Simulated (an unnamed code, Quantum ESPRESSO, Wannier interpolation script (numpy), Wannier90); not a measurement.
# Do two codes agree on the Hall response of 1T MoFCl monolayer?, part 2 of 2

The same cell of 1T MoFCl monolayer goes through two programs. Which numbers are robust?

unnamed code, and Quantum ESPRESSO with Wannier90; PBE with U = 2 eV on Mo, plane waves, spinors with spin–orbit coupling; Wannier interpolation.

So far. Step 7 (Berry-phase sums): On the meshes from coarse to fine the spin Hall component z:xy at 300 K reads 0.008, 0.008 and 0.008 (hbar/e) e²/h. The value is small. Step 8 (The state with spin–orbit coupling, Quantum ESPRESSO): The run ends ferromagnetic, in the typed pattern.

### 11. Wannier90

The subspace is chosen for smoothness across the zone with the frozen states kept; with no localisation steps the functions are the projections of the trial orbitals on that subspace.

w.win reads:

```
num_wann = 28
num_bands = 94
exclude_bands = 1-8
dis_win_max = 21.77
dis_froz_max = 2.87
dis_num_iter = 100
dis_conv_tol = 1e-7
dis_mix_ratio = 0.8
num_iter = 0
conv_tol = 1e-6
conv_window = 4
num_print_cycles = 50
guiding_centres = true
spinors = true
spn_formatted = true
write_u_matrices = true
begin projections
f=0.000000,-0.000000,0.508014:s;d
f=0.333333,0.666667,0.580738:s;p
f=0.666667,0.333333,0.411248:s;p
end projections
begin unit_cell_cart
ang
 3.38539182 0.00000000 0.00000000
 -1.69269591 2.93183532 -0.00000000
 0.00000000 -0.00000000 15.62000000
end unit_cell_cart
begin atoms_frac
Mo 0.00000000 -0.00000000 0.50801408
F 0.33333333 0.66666667 0.58073802
Cl 0.66666667 0.33333333 0.41124790
end atoms_frac
mp_grid = 5 5 1
begin kpoints
 0.0000000000 0.0000000000 0.0000000000
 0.0000000000 0.2000000000 0.0000000000
 0.0000000000 0.4000000000 0.0000000000
 ... (the rest of the uniform mesh)
end kpoints
```

Command:

```bash
$ OMP_NUM_THREADS=1 mpirun -n 4 wannier90.x w > wannier90.out
```

Wannier90's subspace iteration was stopped at its cap, which is common practice; the check of the interpolation is the first test of the model.

Read from the output:

* gauge-invariant spread: 24.15 Å²
* diagonal spread: 0.03705 Å²
* off-diagonal spread: 7.819 Å²
* total spread: 32.00 Å²

Interpolated by postw90 (geninterp) along a path through the zone, the model misses the run's bands near the Fermi energy by 22 meV r.m.s. (177 meV at most).

### 12. Sums over the zone

The same sums are made on Wannier90's model.

A script takes Wannier90's subspace and gauge as they are, with no iterations of its own, and reads the exact spin matrices. Pairs of states closer than 0.02 eV are damped in the spin and orbital sums (the key broadening serves the optics alone). Meshes are rounded to multiples of the Wannier mesh, and the results are averaged over the point group, which imposes its zeros and equalities. The cell holds 15.6 Å along the normal, vacuum included. Logs give S/cm of that cell; tables and results give the sheet's conductance, and components with a current or field along the normal have no meaning. The axis is that of the majority spin, which the programs print as a positive magnetization.

berry.in reads:

```
seed = w
model = wannier90
reduce_mesh = true
fermi_energy = 1.04955
temperature = 300
threads = 4
moments = -0.000 0.000 1.311  -0.000 0.000 0.034  0.000 -0.000 0.016
meshes = 55 55 1  120 120 1  180 180 1
outer_window = -24.58 21.77
frozen_window = -24.58 2.87
broadening = 0.1
plane = -0.5 -0.5 -0.0  1 0 0  0 1 0
plane_points = 61
```

Command:

```bash
$ python berry.py berry.in
```

Wall time 7.8 s (4 threads); peak memory 0.19 GiB.

The model follows the run's bands within 1.72 eV of the Fermi energy to 22 meV r.m.s. and 177 meV at worst, inside the 50 and 400 meV that were set as limits.

On the meshes from coarse to fine the Hall conductance at 300 K reads -0.004, -0.004 and -0.004 e²/h. The value is small.

On the meshes from coarse to fine the spin Hall component z:xy at 300 K reads 0.009, 0.009 and 0.009 (hbar/e) e²/h. The value is small.

### 13. The two chains compared

Potentials: norm-conserving in the unnamed code, norm-conserving in Quantum ESPRESSO (the same PseudoDojo files). Cutoffs 910 and 966 eV, self-consistent meshes 7×7×1 and 7×7×1, smearing 0.05 and 0.05 eV. U acts on each program's own orbitals.

```
                                              quantity  unnamed  Quantum ESPRESSO
                          Hall conductivity, xy (e²/h)   -0.006            -0.004
                        Nernst conductivity, xy (nA/K)   -0.065            -0.048
                spin Hall conductivity ((hbar/e) e²/h)    0.008             0.009
miss along the path near the Fermi energy, r.m.s. (eV)  0.01851            0.0215
```

The runs together. Anomalous Hall conductivity against shift of the Fermi energy, zero at the neutral filling:

```
shift of the Fermi energy (eV)  unnamed (e²/h)  Quantum ESPRESSO (e²/h)
                         -1.50          0.355                    0.337
                         -1.40          0.149                    0.179
                         -1.30         -0.021                   -0.013
                         -1.20         -0.017                    -0.02
                         -1.10         -0.018                   -0.021
                         -1.00         -0.028                   -0.028
                         -0.90           -0.1                   -0.099
                         -0.80         -0.133                   -0.135
                         -0.65         -0.125                   -0.127
                         -0.55         -0.122                   -0.124
                         -0.45         -0.119                   -0.122
                         -0.35         -0.112                   -0.115
                         -0.25         -0.098                   -0.099
                         -0.15         -0.071                   -0.068
                         -0.05         -0.024                   -0.019
                          0.00         -0.006                   -0.004
                          0.05              0                   -0.001
                          0.15              0                        0
                          0.25         -0.048                   -0.038
                          0.35         -0.263                   -0.243
                          0.45          -0.45                   -0.436
                          0.55         -0.496                     -0.5
                          0.65         -0.458                   -0.471
                          0.80         -0.992                   -0.928
                          0.90          0.434                    0.344
                          1.00          0.663                    0.549
                          1.10          0.746                    0.583
                          1.20          0.779                    0.606
                          1.30          0.864                    0.797
                          1.40          0.791                    0.742
                          1.50          0.199                    0.153
```

### 14. Results

```json
{
  "Hall conductivity, xy, the unnamed code": "-0.006 e²/h",
  "Hall conductivity, xy, Quantum ESPRESSO": "-0.004 e²/h",
  "spin Hall conductivity, the unnamed code": "0.008 (hbar/e) e²/h",
  "spin Hall conductivity, Quantum ESPRESSO": "0.009 (hbar/e) e²/h",
  "direct gap between filled and empty bands": "open",
  "Chern numbers of the planes": "0"
}
```

**Reading.** At the Fermi energy the Hall values are small in both programs, -0.006 and -0.004. All planes carry Chern number 0, so the filled bands give no quantised Hall current. At the Fermi energy the spin Hall values are small in both programs, 0.008 and 0.009. Both models are summed by one script on like meshes, so this tests the states and the Wannier functions, not the sum. The spin operators differ too: projected for the unnamed code, exact for Quantum ESPRESSO. The self-consistent runs give net moments of 2.01 and 2.00 μB a cell. In the results only the spin Hall component with the spin along the moments is given; where spin–orbit splittings are small, it also hangs on the damping of close pairs (0.02 eV here). Only the intrinsic part is computed; wherever there are carriers, scattering adds side-jump and skew parts of either sign. The typed magnetic state was kept; it was not shown to be the lowest, and a real sample may order otherwise.

[Logs and program files are shortened in this print: banners, set-up blocks, solver, clock and traceback lines can be left out without a mark of their own.]

[Logs are printed without paths, hosts, clocks, repeated set-up lines and the standing remarks that a program may print on its own settings, such as how far it seeks lower states.]

[Hosts, paths, dates, database ids (printed as entryN), source tags and the programs' standing remarks are cut or masked in the printed files.]

[Where a cell is said to come from a database of computed structures, the database is the Materials Project.]

[Lattice constants of own cells that a recipe calls measured were typed without a cited source.]

[This study's Quantum ESPRESSO runs used version 7.5.]
